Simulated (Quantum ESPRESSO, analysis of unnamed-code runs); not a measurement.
# C (Fd-3m):NV, the line between charges 0/−1 (Quantum ESPRESSO)

How strongly does a change of charge (0/−1) at NV couple to the lattice of C (Fd-3m)? Model: a cell of 216 host atoms with 1 site emptied and 1 N put on a site of the host.

Program: Quantum ESPRESSO 7.5. Level of theory: Quantum ESPRESSO plane-wave DFT, PBE, GBRV 1.5 PBE potentials; two charge states of a defect supercell and the line between their minima. Results are calculated unless marked as measured.

Report form: the programs' logs are mostly left out.

### 1. Set-up

The cell holds 215 atoms: 214 C and 1 N. Its edges and angles: a = 10.713 Å, b = 10.713 Å, c = 10.713 Å, α = 90.0°, β = 90.0°, γ = 90.0°. It derives from C. Nearest the centre at fractional (0.417, 0.417, 0.417): C107 at 1.52 Å, C106 at 1.53 Å, N105 at 1.55 Å, C108 at 1.57 Å, C102 at 2.50 Å, C86 at 2.51 Å, C78 at 2.52 Å, C111 at 2.52 Å.

The host's cell was relaxed beforehand at this level; the supercell's shortest repeat is 10.7 Å, and it is sampled at the zone centre.

### 2. Relaxation at charge 0

Each charge is relaxed from slightly displaced atoms, without symmetry and at a held total moment; a net charge is offset by a uniform background.

pw.in

```
&CONTROL
  calculation = 'relax'
  prefix = 'pwscf'
  outdir = './tmp'
  pseudo_dir = './pseudo'
  tprnfor = .true.
  disk_io = 'low'
  nstep = 90
  forc_conv_thr = 0.00047
  etot_conv_thr = 0.0001
/
&SYSTEM
  ibrav = 0
  A = 10.71283826
  nat = 215
  ntyp = 2
  ecutwfc = 45
  ecutrho = 360
  nbnd = 439
  occupations = 'smearing'
  smearing = 'fd'
  degauss = 0.00073499
  nspin = 2
  starting_magnetization(1) = 0.125
  starting_magnetization(2) = 0.1
  tot_magnetization = 1
  nosym = .true.
/
&ELECTRONS
  conv_thr = 2d-07
  electron_maxstep = 100
  mixing_beta = 0.3
/
&IONS
  ion_dynamics = 'bfgs'
/
ATOMIC_SPECIES
C     12.0110 c_pbe_v1.2.uspp.F.UPF
N     14.0070 n_pbe_v1.2.uspp.F.UPF
CELL_PARAMETERS alat
   1.0000000001    0.0000000000    0.0000000000
   0.0000000000    1.0000000001    0.0000000000
   0.0000000000    0.0000000000    1.0000000001
ATOMIC_POSITIONS alat
C      0.0000017224    0.0004183003   -0.0003838449
C     -0.0012469970    0.1660300416    0.1652781739
[... 13 atom lines left out ...]
C      0.2478337048    0.2512032983    0.4168337849
[... 14 atom lines left out ...]
C      0.2499661944    0.4176025266    0.2495241184
[... 3 atom lines left out ...]
C      0.1668963716    0.3364764173    0.4988354303
C      0.1657930276    0.5002876044    0.3340236452
C      0.0830863315    0.4163783253    0.4176502477
[... 1 atom line left out ...]
C      0.2500494083    0.4151901888    0.5836971573
C      0.2487986987    0.5846944107    0.4169365474
[... 37 atom lines left out ...]
C      0.4155703541    0.2504985602    0.2504757226
[... 3 atom lines left out ...]
C      0.3334468248    0.1662596083    0.5016166161
[... 1 atom line left out ...]
C      0.4972433124    0.1621140379    0.3325910716
C      0.4185339028    0.0833993101    0.4150248809
C      0.4153495089    0.2515830724    0.5835540405
[... 1 atom line left out ...]
C      0.5844610536    0.2507736988    0.4169686941
[... 9 atom lines left out ...]
C      0.3355303784    0.5013502478    0.1679504274
C      0.5009365844    0.3334875622    0.1669683920
[... 1 atom line left out ...]
C      0.4187835140    0.4174447349    0.0832514781
C      0.4158554082    0.5824442154    0.2522440902
C      0.5840427915    0.4167612503    0.2495152800
[... 1 atom line left out ...]
N      0.3327837070    0.3330151508    0.3330238435
C      0.3334867862    0.4977694835    0.4996703978
C      0.4988036847    0.3345719197    0.4989210161
C      0.5008079746    0.5021345008    0.3328942393
C      0.4158243462    0.5836013748    0.5833304924
C      0.5819420825    0.4173120411    0.5861554371
C      0.5829719278    0.5830492683    0.4152035642
C      0.3337801176    0.3315873308    0.6651167539
[... 2 atom lines left out ...]
C      0.5027335207    0.4997245431    0.6658363464
C      0.4147718872    0.4167250645    0.7520710818
[... 5 atom lines left out ...]
C      0.5000781454    0.6643057817    0.1672098800
[... 5 atom lines left out ...]
C      0.3317209887    0.6668295861    0.3317218367
[... 1 atom line left out ...]
C      0.4993362397    0.6673870928    0.4998150778
[... 1 atom line left out ...]
C      0.4146449844    0.7511121910    0.4163989010
[... 43 atom lines left out ...]
C      0.6665211653    0.3336833923    0.3330771827
C      0.6656483729    0.4986726773    0.4996677688
[... 2 atom lines left out ...]
C      0.7491368148    0.4162545160    0.4137608916
[... 34 atom lines left out ...]
C      0.9157443710    0.9145349799    0.7514540685
K_POINTS gamma
```

The run is started by

```console
OMP_NUM_THREADS=1 mpirun -n 8 pw.x -in pw.in > pw.out
```

Run time: 31 min. Hardware: 8 MPI ranks of Arm Neoverse V1, shared host; peak memory 6.7 GiB.

Relaxation path:

| step | energy less that of the first step (eV) |
| --- | --- |
| 0 | 0.0000 |
| 1 | -3.1466 |
| 2 | -3.6492 |
| 3 | -3.7655 |
| 4 | -3.7939 |
| 5 | -3.8023 |
| 6 | -3.8055 |
| 7 | -3.8069 |
| 8 | -3.8075 |
| 9 | -3.8078 |

The atoms that moved most (Å):

| atom | dx | dy | dz | length |
| --- | --- | --- | --- | --- |
| C106 | -0.062 | 0.122 | 0.064 | 0.151 |
| C107 | 0.108 | -0.070 | 0.071 | 0.147 |
| N105 | -0.077 | -0.077 | -0.069 | 0.128 |
| C108 | 0.054 | 0.042 | -0.012 | 0.069 |
| C84 | 0.010 | 0.059 | 0.014 | 0.061 |
| C31 | -0.006 | -0.054 | 0.007 | 0.055 |
| C79 | -0.043 | 0.027 | -0.013 | 0.052 |
| C16 | 0.015 | -0.018 | -0.045 | 0.051 |

Levels next to the filling edge at the end (bands from 1, the run's own zero):

| spin | band | energy (eV) | filled by count |
| --- | --- | --- | --- |
| up | 427 | 12.859 | yes |
| up | 428 | 12.995 | yes |
| up | 429 | 13.045 | yes |
| up | 430 | 13.616 | yes |
| up | 431 | 14.274 | yes |
| up | 432 | 15.080 | no |
| up | 433 | 17.345 | no |
| up | 434 | 17.355 | no |
| up | 435 | 17.363 | no |
| up | 436 | 17.409 | no |
| down | 426 | 11.844 | yes |
| down | 427 | 12.903 | yes |
| down | 428 | 13.051 | yes |
| down | 429 | 13.064 | yes |
| down | 430 | 13.697 | yes |
| down | 431 | 15.155 | no |
| down | 432 | 15.760 | no |
| down | 433 | 17.348 | no |
| down | 434 | 17.358 | no |
| down | 435 | 17.370 | no |

From the first step to the last the energy fell by 3.808 eV, and the largest move was 0.15 Å (C106).

### 3. Relaxation at charge −1

The state with one electron more starts from the ideal cell with other random displacements.

pw.in

```
&CONTROL
  calculation = 'relax'
  prefix = 'pwscf'
  outdir = './tmp'
  pseudo_dir = './pseudo'
  tprnfor = .true.
  disk_io = 'low'
  nstep = 90
  forc_conv_thr = 0.00047
  etot_conv_thr = 0.0001
/
&SYSTEM
  ibrav = 0
  A = 10.71283826
  nat = 215
  ntyp = 2
  ecutwfc = 45
  ecutrho = 360
  nbnd = 440
  occupations = 'smearing'
  smearing = 'fd'
  degauss = 0.00073499
  nspin = 2
  starting_magnetization(1) = 0.125
  starting_magnetization(2) = 0.1
  tot_magnetization = 2
  tot_charge = -1
  nosym = .true.
/
&ELECTRONS
  conv_thr = 2d-07
  electron_maxstep = 100
  mixing_beta = 0.3
/
&IONS
  ion_dynamics = 'bfgs'
/
ATOMIC_SPECIES
C     12.0110 c_pbe_v1.2.uspp.F.UPF
N     14.0070 n_pbe_v1.2.uspp.F.UPF
CELL_PARAMETERS alat
   1.0000000001    0.0000000000    0.0000000000
   0.0000000000    1.0000000001    0.0000000000
   0.0000000000    0.0000000000    1.0000000001
ATOMIC_POSITIONS alat
C      0.0006916516    0.0006905418   -0.0006657139
C      0.0014407085    0.1663306773    0.1682018835
[... 75 atom lines left out ...]
C      0.4178818930    0.2529351043    0.2510822192
[... 26 atom lines left out ...]
N      0.3321777516    0.3344652597    0.3328878716
C      0.3359317810    0.5023809379    0.4972637347
C      0.4986434040    0.3342634971    0.5011059636
C      0.5010313293    0.4999007752    0.3339705886
[... 1 atom line left out ...]
C      0.5801696098    0.4175540975    0.5818854641
[... 104 atom lines left out ...]
C      0.9187904331    0.9168974187    0.7479199369
K_POINTS gamma
```

Elapsed: 24 min, on 8 MPI ranks; peak memory 6.7 GiB.

The steps of the relaxation:

| step | energy less that of the first step (eV) |
| --- | --- |
| 0 | 0.0000 |
| 1 | -3.1935 |
| 2 | -3.6533 |
| 3 | -3.7674 |
| 4 | -3.7953 |
| 5 | -3.8031 |
| 6 | -3.8062 |
| 7 | -3.8076 |
| 8 | -3.8082 |

The atoms that moved most (Å):

| atom | dx | dy | dz | length |
| --- | --- | --- | --- | --- |
| N105 | -0.072 | -0.099 | -0.081 | 0.147 |
| C106 | -0.067 | 0.040 | 0.095 | 0.123 |
| C107 | 0.082 | -0.051 | 0.054 | 0.111 |
| C108 | 0.056 | 0.066 | -0.048 | 0.099 |
| C78 | -0.055 | -0.031 | -0.011 | 0.064 |
| C7 | -0.022 | -0.043 | -0.035 | 0.059 |
| C31 | 0.025 | -0.048 | 0.002 | 0.055 |
| C145 | 0.020 | -0.018 | 0.040 | 0.049 |

Levels next to the filling edge at the end (bands from 1, the run's own zero):

| spin | band | energy (eV) | filled by count |
| --- | --- | --- | --- |
| up | 428 | 13.021 | yes |
| up | 429 | 13.021 | yes |
| up | 430 | 13.890 | yes |
| up | 431 | 15.008 | yes |
| up | 432 | 15.008 | yes |
| up | 433 | 17.317 | no |
| up | 434 | 17.317 | no |
| up | 435 | 17.335 | no |
| up | 436 | 17.370 | no |
| up | 437 | 17.370 | no |
| down | 426 | 12.199 | yes |
| down | 427 | 13.049 | yes |
| down | 428 | 13.061 | yes |
| down | 429 | 13.061 | yes |
| down | 430 | 14.449 | yes |
| down | 431 | 16.324 | no |
| down | 432 | 16.324 | no |
| down | 433 | 17.321 | no |
| down | 434 | 17.321 | no |
| down | 435 | 17.346 | no |

From the first step to the last the energy fell by 3.808 eV, and the largest move was 0.15 Å (N105).

### 4. Single points along the line

The straight line between the two minima reduces the change of structure to one coordinate; points past both ends test how harmonic the wells are.

R(λ) = R₀ + λ (R₁ − R₀), centre of mass held: λ = 0 is the minimum of charge −1, λ = 1 that of charge 0. One of the runs, charge 0 at λ = 0:

pw.in

```
&CONTROL
  calculation = 'scf'
  prefix = 'pwscf'
  outdir = './tmp'
  pseudo_dir = './pseudo'
  tprnfor = .true.
  disk_io = 'low'
/
&SYSTEM
  ibrav = 0
  A = 10.71283826
  nat = 215
  ntyp = 2
  ecutwfc = 45
  ecutrho = 360
  nbnd = 439
  occupations = 'smearing'
  smearing = 'fd'
  degauss = 0.00073499
  nspin = 2
  starting_magnetization(1) = 0.125
  starting_magnetization(2) = 0.1
  tot_magnetization = 1
  nosym = .true.
/
&ELECTRONS
  conv_thr = 2d-07
  electron_maxstep = 100
  mixing_beta = 0.3
  startingpot = 'file'
  startingwfc = 'file'
/
ATOMIC_SPECIES
C     12.0110 c_pbe_v1.2.uspp.F.UPF
N     14.0070 n_pbe_v1.2.uspp.F.UPF
CELL_PARAMETERS alat
   1.0000000001    0.0000000000    0.0000000000
   0.0000000000    1.0000000001    0.0000000000
   0.0000000000    0.0000000000    1.0000000001
ATOMIC_POSITIONS alat
C      0.0000314094   -0.0001821859   -0.0001288378
C     -0.0003433675    0.1663187742    0.1664149465
[... 36 atom lines left out ...]
C      0.2519309616    0.4176242258    0.5819980037
C      0.2519093234    0.5819792407    0.4176368985
[... 64 atom lines left out ...]
N      0.3254621109    0.3252441973    0.3252912930
C      0.3296690561    0.5061065300    0.5061147641
C      0.5063381326    0.3294662880    0.5061524716
C      0.5062771610    0.5060889222    0.3294629988
[... 106 atom lines left out ...]
C      0.9168138407    0.9166149162    0.7499057489
K_POINTS gamma
```

Run time: 3.8 min. Hardware: 8 MPI ranks; peak memory 6.7 GiB.

Energies over each state's relaxed minimum (eV):

| λ | Q (amu½ Å) | charge 0 | charge −1 |
| --- | --- | --- | --- |
| -0.5 | -0.160 | 0.1823 | 0.0194 |
| 0 | 0.000 | 0.0813 | 0.0000 |
| 0.33 | 0.105 | 0.0367 | 0.0080 |
| 0.67 | 0.214 | 0.0090 | 0.0336 |
| 1 | 0.319 | 0.0000 | 0.0751 |
| 1.5 | 0.479 | 0.0197 | 0.1694 |

The 10 points took 35 min together.

### 5. Configuration-coordinate diagram

Each curve is fitted by a parabola E = ½ Ω² Q² through its minimum; S = relaxation energy / ħΩ.

ΔQ = 0.319 amu½ Å, ΔR = 0.092 Å, modal mass 12.1 amu.

| state | ħΩ (meV) | relaxation energy (eV) | S | largest miss (meV) |
| --- | --- | --- | --- | --- |
| charge 0 | 81.6 | 0.081 | 1.00 | 0.6 |
| charge −1 | 78.6 | 0.075 | 0.96 | 0.6 |

### 6. Outcome

```
ΔQ                                  : 0.32 amu½ Å
relaxation energy of charge 0       : 0.08 eV
relaxation energy of charge minus 1 : 0.08 eV
Huang–Rhys factor of charge minus 1 : 1.0
```

In words: The change of charge moves the atoms by ΔQ = 0.32 amu½ Å, and the cell's lattice takes up 0.08 eV (charge 0) and 0.08 eV (charge −1). From the minimum of charge −1 to that of charge 0 the largest moves are about 0.04 Å, by 2 C atoms, 1.6 Å from the defect's centre. These are differences at fixed charge from uncorrected cell energies; ions beyond the cell can't answer, so in an ionic host they are too small. A state holds opposite spins on neighbouring atoms (absolute moment well over the net one), so it is no pure spin state, and other spins weren't tried. No level is placed here, since that needs the host's edges and a correction. The runs told in this session's steps took 90 min of wall time together, on 8 MPI ranks. Limits: one start from small random displacements, which can miss a deeper distorted minimum; one cell of 215 atoms at the zone centre, images 10.7 Å apart; that one point can miss the host's band edges, so a level near an edge may be bound by the sampling alone; PBE makes the gap too small and tends to spread out bound carriers.

[Logs are printed without paths, hosts, clocks, repeated set-up lines and the standing remarks that a program may print on its own settings, such as how far it seeks lower states.]

[Hosts, paths, dates, database ids (printed as entryN), source tags and the programs' standing remarks are cut or masked in the printed files.]
